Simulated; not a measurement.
# The stack of 2H-MoS2 under Nb2CCl2 MXene, upper layer turned by 180° between two gates, part 2 of 3

How do the bands of the stack of 2H-MoS2 under Nb2CCl2 MXene, upper layer turned by 180° follow a displacement field between two gates?

Plane-wave DFT, PBE-D3(BJ), built-in PAW (the session's first sound run).

So far. Step 2 (Relaxation): The lattice constant a goes from 3.165 to 3.238 Å.

## (3) Gated layer, displacement field 0

The slab is cut off from its images along the normal. Two sheets of opposite charge stand for the gates, so the stack stays neutral in a displacement field; barriers ahead of the sheets keep electrons from leaking to them. The uncharged case sets the zero.

The cell differs from the one that the last finished run ended in (c 55.417 → 54.117 Å).

input.yaml reads:

```yaml
crystal:
  lattice:
    - [3.2376430717, 0.0, 0.0]
    - [-1.6188215358, 2.8038811485, 0.0]
    - [0.0, 0.0, 54.1174432602]
  atoms:
    - { symbol: S, position: [0.3333333333, 0.6666666667, 0.3898927726] }
    - { symbol: Mo, position: [0.0, 0.0, 0.4183368948] }
    - { symbol: S, position: [0.3333333333, 0.6666666667, 0.4467219729] }
    - { symbol: Cl, position: [0.0, 0.0, 0.5024417754] }
    - { symbol: Nb, position: [0.6666666667, 0.3333333333, 0.5357835873] }
    - { symbol: C, position: [0.3333333333, 0.6666666667, 0.5561808629] }
    - { symbol: Nb, position: [0.0, 0.0, 0.5764621165] }
    - { symbol: Cl, position: [0.6666666667, 0.3333333333, 0.6101072274] }
  periodic: [true, true, false]
  symmetry: { detect: true }
kpoints:
  mp_grid: { grid: [30, 30, 1] }
  band_path:
    path: [[0, 0, 0], [0.5, 0, 0], [0.33333333, 0.33333333, 0], [0, 0, 0]]
    npoints: 16
hamiltonian:
  xc: pbe
  dispersion: d3bj
scf:
  occupations: { method: fermi_dirac, width: 0.02585 }
  convergence: { dr2_threshold: 1.0e-10 }
output:
  forces: true
  eigenvalues: true
  dos: { projected: true, e_range: [-3, 3], de: 0.01 }
  write_potential: true
  write_density: true
  volumetric_format: npy
  elf: true
external_charges:
  - { charge: 0, barrier: 10, axis: 3, height: 36.017, sigma: 0.25 }
  - { charge: 0, barrier: 10, axis: 3, height: 18.1, sigma: 0.25 }
```

Launch:

```console
$ dft run input.yaml --threads 4 --pin off --max-ram 6144MiB --backend cpu --events-out ev --progress --plain --runs-dir out
```

Numbers of over 12 decimals in the logs are rounded to 6 here.

The log of the run:

```text
[...]
Crystal: 8 atoms, lattice volume = 491.276 Å³
Basis set: ecut = 420 eV, 9781 PW (Γ), exchange–correlation on 48×48×750 points (8 copies of the dense FFT grid, shifted against one another)
Bands: 43, of which v1, the nominal top of the filled ones, is band 35 counted from 1 (34 counted from 0)
Symmetry: 6 space group operations
[...]
k-points: 91 of 900 (time reversal used)
[...]
SCF iter   1: F=—  HF=-18285.204874 eV  |F-HF|=—  |Δ(HF+E_count)|=         —  Δρ=4.17e-3  dr2=1.01e0  ethr=1.77e-3  ⟨swp⟩=13.7  Hψ=30164  notcnv=0  defer=3
[...]
SCF iter  21: F=-18285.115063 eV  HF=-18285.115063 eV  |F-HF|=2.29e-10  |Δ(HF+E_count)|=  8.11e-10  Δρ=4.29e-8  dr2=4.10e-11  ethr=1.00e-12  ⟨swp⟩=23.3  Hψ=36781  notcnv=0
SCF 1 converged in 21 iterations: F = -18285.115063 eV  dr2 = 4.10e-11
[...]
NSCF: frozen V_eff on 49 k-points
WARN: The output density's exchange-correlation potential varies sharply where the density is thin. Do not read a vacuum level from v_tot or v_xc, or from such a field of the output density. On a cell that repeats whose density bears no net charge and no dipole along the vacuum's axis use v_es (v_loc + v_h of the components); under efield.dipole_correction with no amplitude use v_es + v_field, which holds any externa [...]
SCF converged after 21 iterations
Free energy (F): -18285.115063 eV
[...]
Internal energy: -18285.112155 eV  (E = F + TS)
E sigma→0 (E₀):  -18285.113609 eV
Entropy (-TS):   -0.002908 eV (-0.364 meV/atom)
Fermi energy:    -4.270171 eV
[...]
--- Forces (eV/Å), atoms and charges each counted from 1 ---
  atom   1  S      0.00000000    -0.00000000     0.01401105
  atom   2  Mo    -0.00000000    -0.00000000     0.00280269
  atom   3  S      0.00000000    -0.00000000     0.00243869
  atom   4  Cl    -0.00000000    -0.00000000    -0.00306469
  atom   5  Nb     0.00000000     0.00000000    -0.01886938
  atom   6  C      0.00000000     0.00000000     0.00017408
  atom   7  Nb    -0.00000000    -0.00000000     0.01977042
  atom   8  Cl     0.00000000     0.00000000    -0.00961097
  external charge   1     0.00000000     0.00000000     0.01178559
  external charge   2     0.00000000     0.00000000    -0.01943523
  max |Σ_I F_I| component, the external charges' with the atoms': 2.25e-6 eV/Å
--- Band table (eV; the first three rows and the last of 91) ---
  k-point 0: bands = [... 31 lower, -7.1352, -5.8862, -5.8862, -5.4742, -4.9859, -3.3655, -3.3655, -3.0989, ... 4 higher]
  k-point 1: bands = [... 31 lower, -7.0168, -5.8989, -5.8534, -5.4875, -4.9766, -3.4073, -3.3624, -3.1231, ... 4 higher]
  k-point 2: bands = [... 31 lower, -6.8597, -5.9521, -5.7618, -5.5295, -4.9473, -3.5001, -3.3525, -3.1819, ... 4 higher]
  k-point 90: bands = [... 31 lower, -7.7547, -5.7940, -5.1646, -4.7258, -4.7146, -4.2976, -2.8161, -2.5996, ... 4 higher]
```

Elapsed: 2.8 min, on 4 threads of Arm Neoverse V1, shared host; peak memory 1.8 GiB; 11 min of CPU time.

In the SCF lines HF is the Harris–Foulkes energy and dr2 the Hartree energy of the density residual, in eV; the loop may stop once dr2 is under the threshold and the program's other checks hold. Hψ counts applications of the Hamiltonian.

Numbers from this step:

```yaml
energy_at_zero_smearing: -18285.1136 eV
potential_beyond_the_upper_barrier_and_gate_less_the_barrier_from_the_fermi_level: 4.059 eV
```

Running mean over a fixed 2.7 Å (it still follows the layers) of the planar mean; beyond a gate it holds the 10 eV model barrier. The electron's electrostatic potential energy less the Fermi level by z:

```
z (Å)  electron's electrostatic potential energy less the Fermi level (eV)
    4                                                                 14.5
    6                                                                 14.5
    8                                                                 14.5
   10                                                                 14.5
   12                                                                 14.5
   14                                                                 14.5
   16                                                                 14.5
   18                                                                 9.83
   20                                                               -0.108
   22                                                                -11.6
   24                                                                -7.73
   26                                                                -1.12
   28                                                                -10.7
   30                                                                -15.3
   32                                                                -11.3
   34                                                               -0.874
   36                                                                 8.98
   38                                                                 14.1
   40                                                                 14.1
   42                                                                 14.1
   44                                                                 14.1
   46                                                                 14.1
   48                                                                 14.1
   50                                                                 14.1
```

The density of states has structure finer than the step of the table below, so its rows give means over 0.2 eV, whole bins alone (the curve runs from -3 to 1.12 eV). Peaks (eV: height): -2.92: 5.08, -2.26: 8.22, 0.59: 16.3, 0.77: 7.72, 0.91: 12.3, 0.97: 16.8, 1.09: 12.6.

The density of states by energy, zero at the Fermi level; means over each step:

energy (eV), density of states (states/eV a cell) and a bar:
```
     -2.8        3.2 ######
     -2.6        2.8 #####
     -2.4        3.5 #######
     -2.2        5.2 ############
     -2.0        3.8 ########
     -1.8        2.4 ####
     -1.6        1.6 #
     -1.4        1.8 ##
     -1.2        1.9 ##
     -1.0        1.2 
     -0.8        1.1 
     -0.6        1.7 ##
     -0.4        1.4 #
     -0.2        1.3 #
      0.0        1.4 #
      0.2        1.6 ##
      0.4        2.4 ####
      0.6        8.8 #######################
      0.8        5.4 #############
      1.0       11.3 ##############################
```

Projected DOS per atom over height of the atomic layer and energy from the Fermi level. Layers: S Mo S Cl Nb C Nb Cl from below.

Ten even steps from '0' (0.00 states/eV) to '9' (4.14 states/eV), each cell a mean:
```
39203030
15103030
18102020
04001010
01001010
00001010
00001010
00001010
00001010
00001010
00000010
00001010
00001010
00001010
01000000
02000000
04000000
15101010
23101010
10101000
20200000
20200000
```
Columns: height of the atomic layer (Å) from 21.1 to 33.0 (not evenly spaced); rows upwards: energy from the Fermi level (eV) from -2.98 to 1.12.

Electronic bands along the path, in eV, zero at the Fermi level:

```
  point  band 32  band 33  band 34  band 35  band 36  band 37  band 38  band 39
      Γ    -2.87    -1.62    -1.62    -1.20    -0.72     0.90     0.90     1.17
halfway    -2.81    -2.62    -2.08    -0.40    -0.27     0.58     0.82     0.92
      M    -3.18    -2.61    -2.06     0.59     1.10     1.30     1.36     1.84
halfway    -3.22    -2.43    -1.83     0.24     0.46     0.85     1.40     1.44
      K    -3.48    -1.52    -0.89    -0.46    -0.44    -0.03     1.45     1.67
halfway    -2.49    -2.22    -2.13    -1.37     0.42     0.62     0.96     1.04
      Γ    -2.87    -1.62    -1.62    -1.20    -0.72     0.90     0.90     1.17
```

Valence density in the ca plane at fractional y = 1.000, with atoms of Mo and Cl and Nb within 0.2 Å of it. It is the smooth field of the valence electrons, not physical close to the nuclei.

Values in e/Å³, 5 rows by 16 columns, each cell a mean:
```
0.0 0.0 0.0 0.0 0.0 0.0 0.0 0.2 3.1 2.9 0.2 0.0 0.5 1.4 0.7 0.2
0.0 0.0 0.0 0.0 0.0 0.0 0.1 0.4 0.5 0.5 0.4 0.1 0.1 0.5 0.3 0.4
0.0 0.0 0.0 0.0 0.0 0.0 0.2 0.5 0.3 0.3 0.5 0.1 0.0 0.1 0.3 0.7
0.0 0.0 0.0 0.0 0.0 0.0 0.1 0.3 1.0 0.9 0.3 0.1 0.2 0.8 0.4 0.3
0.0 0.0 0.0 0.0 0.0 0.0 0.0 0.2 3.9 3.6 0.2 0.0 0.6 1.2 0.8 0.2
```
Columns run along c (16.0 Å, from fractional 0.26 to 0.55 of the cell), rows up along a (3.2 Å). Atoms in or near the plane, at fractional coordinates: Mo at (0.42, 0.00), Cl at (0.50, 0.00).

ELF in the ca plane at fractional y = 1.000, with atoms of Mo and Cl and Nb within 0.2 Å of it. It is the smooth field of the valence electrons, not physical close to the nuclei.

Ten even steps from '0' (0.00) to '9' (0.88), each cell a mean:
```
00000000000000000001225767622100049986885223
00000000000000000134542576334431027999972113
00000000000000012567874222367774102577621222
00000000000000024788886423578887200011112332
00000000000000014688885322478886101234311332
00000000000000001356653343256653005899851122
00000000000000000012323787523310038998984123
00000000000000000001226746732100059963785223
```
Columns run along c (16.0 Å, from fractional 0.26 to 0.55 of the cell), rows up along a (3.2 Å). Atoms in or near the plane, at fractional coordinates: Mo at (0.42, 0.00), Cl at (0.50, 0.00).

Electrostatic potential energy in the ca plane at fractional y = 1.000, with atoms of Mo and Cl and Nb within 0.2 Å of it. With pseudopotentials it is smooth inside the atoms' cores, unlike the true potential.

Ten even steps from '0' (-73 eV) to '9' (0 eV), each cell a mean:
```
99998500037999999852237999997200158999999999
99999743468999999986578988998633579999999999
99989888889899999999999887889887889999999999
99888999998889999999998876789999999889999999
99888998998889999999999877889988999889999999
99999876688999999998889888898766789999999999
99998621158999999964358999997411368999999999
99998400027999999841137999996200058999999999
```
Columns run along c (16.0 Å, from fractional 0.37 to 0.67 of the cell; values clipped at the 3rd and 97th percentile), rows up along a (3.2 Å). Atoms in or near the plane, at fractional coordinates: Mo at (0.42, 0.00), Cl at (0.50, 0.00), Nb at (0.58, 0.00).

There is no gap.

## (4) Gated layer, displacement field 0.905 V/nm

Changes to input.yaml since step 3:

```diff
@@ -30,3 +30,2 @@
   eigenvalues: true
-  dos: { projected: true, e_range: [-3, 3], de: 0.01 }
   write_potential: true
@@ -34,5 +33,6 @@
   volumetric_format: npy
-  elf: true
 external_charges:
   - { charge: 0, barrier: 10, axis: 3, height: 36.017, sigma: 0.25 }
+  - { charge: -0.004539, axis: 3, height: 37.517, sigma: 0.42 }
   - { charge: 0, barrier: 10, axis: 3, height: 18.1, sigma: 0.25 }
+  - { charge: 0.004539, axis: 3, height: 16.6, sigma: 0.42 }
```

The log of the run:

```text
[...]
Crystal: 8 atoms, lattice volume = 491.276 Å³
Basis set: ecut = 420 eV, 9781 PW (Γ), exchange–correlation on 48×48×750 points (8 copies of the dense FFT grid, shifted against one another)
Bands: 43, of which v1, the nominal top of the filled ones, is band 35 counted from 1 (34 counted from 0)
Symmetry: 6 space group operations
[...]
k-points: 91 of 900 (time reversal used)
[...]
SCF iter   1: F=—  HF=-18292.499676 eV  |F-HF|=—  |Δ(HF+E_count)|=         —  Δρ=5.87e-2  dr2=3.08e1  ethr=3.10e-3  ⟨swp⟩=13.5  Hψ=29812  notcnv=0
[...]
SCF iter  16: F=-18285.115536 eV  HF=-18285.115536 eV  |F-HF|=9.90e-10  |Δ(HF+E_count)|=   5.55e-9  Δρ=7.68e-8  dr2=4.34e-11  ethr=1.00e-12  ⟨swp⟩=28.2  Hψ=40986  notcnv=0
SCF 1 converged in 16 iterations: F = -18285.115536 eV  dr2 = 4.34e-11
[...]
SCF converged after 16 iterations
Free energy (F): -18285.115536 eV
[...]
Internal energy: -18285.112534 eV  (E = F + TS)
E sigma→0 (E₀):  -18285.114035 eV
Entropy (-TS):   -0.003002 eV (-0.375 meV/atom)
Fermi energy:    -4.273186 eV
[...]
--- Forces (eV/Å), atoms and charges each counted from 1 ---
  atom   1  S     -0.00000000    -0.00000000     0.02281845
  atom   2  Mo    -0.00000000     0.00000000    -0.00123333
  atom   3  S      0.00000000    -0.00000000    -0.00180125
  atom   4  Cl    -0.00000000    -0.00000000    -0.00570617
  atom   5  Nb     0.00000000     0.00000000    -0.02094398
  atom   6  C      0.00000000     0.00000000    -0.00213976
  atom   7  Nb    -0.00000000    -0.00000000     0.04442155
  atom   8  Cl     0.00000000     0.00000000    -0.02660457
  external charge   1     0.00000000     0.00000000     0.01133329
  external charge   2     0.00000000     0.00000000    -0.00020546
  external charge   3     0.00000000     0.00000000    -0.02013969
  external charge   4     0.00000000     0.00000000     0.00020511
  max |Σ_I F_I| component, the external charges' with the atoms': 4.21e-6 eV/Å
--- Band table (eV; the first three rows and the last of 91) ---
  k-point 0: bands = [... 31 lower, -7.1602, -5.8869, -5.8869, -5.4940, -4.9860, -3.3648, -3.3648, -3.1173, ... 4 higher]
  k-point 1: bands = [... 31 lower, -7.0402, -5.8995, -5.8540, -5.5073, -4.9766, -3.4065, -3.3617, -3.1416, ... 4 higher]
  k-point 2: bands = [... 31 lower, -6.8829, -5.9525, -5.7623, -5.5491, -4.9471, -3.4990, -3.3518, -3.2006, ... 4 higher]
  k-point 90: bands = [... 31 lower, -7.7770, -5.8116, -5.1633, -4.7240, -4.7157, -4.3136, -2.8149, -2.6196, ... 4 higher]
```

It took 2.4 min on 4 threads; peak memory 1.8 GiB; 9.5 min of CPU time.

Numbers from this step:

* energy at zero smearing: -18285.1140 eV
* potential beyond the upper barrier and gate, less the barrier, from the Fermi level: 4.402 eV

The electronic bands at the labelled points (eV, zero at the Fermi level):

```csv
point,band 32,band 33,band 34,band 35,band 36,band 37,band 38,band 39
Γ,-2.89,-1.61,-1.61,-1.22,-0.71,0.91,0.91,1.16
halfway,-2.81,-2.64,-2.09,-0.40,-0.26,0.58,0.80,0.91
M,-3.20,-2.63,-2.07,0.58,1.08,1.30,1.36,1.85
halfway,-3.24,-2.42,-1.85,0.24,0.45,0.86,1.39,1.44
K,-3.50,-1.54,-0.89,-0.45,-0.44,-0.04,1.46,1.65
halfway,-2.51,-2.24,-2.13,-1.36,0.41,0.61,0.94,1.04
Γ,-2.89,-1.61,-1.61,-1.22,-0.71,0.91,0.91,1.16
```

There is no gap.

Of the bands kept, 3 cross the Fermi level on this path.

## (5) Gated layer, displacement field 1.81 V/nm

Changes to input.yaml since step 4:

```diff
@@ -35,4 +35,4 @@
   - { charge: 0, barrier: 10, axis: 3, height: 36.017, sigma: 0.25 }
-  - { charge: -0.004539, axis: 3, height: 37.517, sigma: 0.42 }
+  - { charge: -0.009078, axis: 3, height: 37.517, sigma: 0.42 }
   - { charge: 0, barrier: 10, axis: 3, height: 18.1, sigma: 0.25 }
-  - { charge: 0.004539, axis: 3, height: 16.6, sigma: 0.42 }
+  - { charge: 0.009078, axis: 3, height: 16.6, sigma: 0.42 }
```

The log of the run:

```text
[...]
Crystal: 8 atoms, lattice volume = 491.276 Å³
Basis set: ecut = 420 eV, 9781 PW (Γ), exchange–correlation on 48×48×750 points (8 copies of the dense FFT grid, shifted against one another)
Bands: 43, of which v1, the nominal top of the filled ones, is band 35 counted from 1 (34 counted from 0)
Symmetry: 6 space group operations
[...]
k-points: 91 of 900 (time reversal used)
[...]
--- Band table (eV; the first three rows and the last of 91) ---
  k-point 0: bands = [... 31 lower, -7.1855, -5.8887, -5.8887, -5.5139, -4.9871, -3.3653, -3.3653, -3.1359, ... 4 higher]
  k-point 1: bands = [... 31 lower, -7.0638, -5.9013, -5.8557, -5.5271, -4.9777, -3.4068, -3.3621, -3.1603, ... 4 higher]
  k-point 2: bands = [... 31 lower, -6.9062, -5.9540, -5.7639, -5.5688, -4.9480, -3.4990, -3.3522, -3.2195, ... 4 higher]
  k-point 90: bands = [... 31 lower, -7.7993, -5.8292, -5.1630, -4.7234, -4.7178, -4.3297, -2.8149, -2.6399, ... 4 higher]
[key lines of the parts left out:]
SCF converged after 17 iterations
Free energy (F): -18285.113118 eV
Fermi energy:    -4.277315 eV
```

Wall time 2.4 min (4 threads); peak memory 1.8 GiB; 9.6 min of CPU time.

There is no gap.

## (6) Gated layer, displacement field 2.71 V/nm

Changes to input.yaml since step 5:

```diff
@@ -35,4 +35,4 @@
   - { charge: 0, barrier: 10, axis: 3, height: 36.017, sigma: 0.25 }
-  - { charge: -0.009078, axis: 3, height: 37.517, sigma: 0.42 }
+  - { charge: -0.013617, axis: 3, height: 37.517, sigma: 0.42 }
   - { charge: 0, barrier: 10, axis: 3, height: 18.1, sigma: 0.25 }
-  - { charge: 0.009078, axis: 3, height: 16.6, sigma: 0.42 }
+  - { charge: 0.013617, axis: 3, height: 16.6, sigma: 0.42 }
```

The log of the run:

```text
[...]
Crystal: 8 atoms, lattice volume = 491.276 Å³
Basis set: ecut = 420 eV, 9781 PW (Γ), exchange–correlation on 48×48×750 points (8 copies of the dense FFT grid, shifted against one another)
Bands: 43, of which v1, the nominal top of the filled ones, is band 35 counted from 1 (34 counted from 0)
Symmetry: 6 space group operations
[...]
k-points: 91 of 900 (time reversal used)
[...]
--- Band table (eV; the first three rows and the last of 91) ---
  k-point 0: bands = [... 31 lower, -7.2113, -5.8913, -5.8913, -5.5342, -4.9890, -3.3665, -3.3665, -3.1550, ... 4 higher]
  k-point 1: bands = [... 31 lower, -7.0878, -5.9038, -5.8583, -5.5474, -4.9796, -3.4078, -3.3633, -3.1795, ... 4 higher]
  k-point 2: bands = [... 31 lower, -6.9300, -5.9563, -5.7663, -5.5889, -4.9496, -3.4998, -3.3534, -3.2389, ... 4 higher]
  k-point 90: bands = [... 31 lower, -7.8220, -5.8473, -5.1636, -4.7235, -4.7207, -4.3462, -2.8158, -2.6607, ... 4 higher]
[key lines of the parts left out:]
SCF converged after 20 iterations
Free energy (F): -18285.107813 eV
Fermi energy:    -4.282186 eV
```

It took 2.7 min on 4 threads; peak memory 1.8 GiB; 11 min of CPU time.

There is no gap.

[end of part 2 of 3]

[Logs are printed without paths, hosts, clocks, repeated set-up lines and the standing remarks that a program may print on its own settings, such as how far it seeks lower states.]

[Hosts, paths, dates, database ids (printed as entryN), source tags and the programs' standing remarks are cut or masked in the printed files.]

[Maps of the electrostatic potential energy from the program leave out the sawtooth potential of an applied field or a dipole correction, so their vacuum need not be flat; planar profiles and work functions include it.]

[The density of states shown here was stored with 400 of the rows of the run's finer table, so its peaks can read low, often by over a quarter, or be missed, and its means over a window can be off by a tenth or more.]
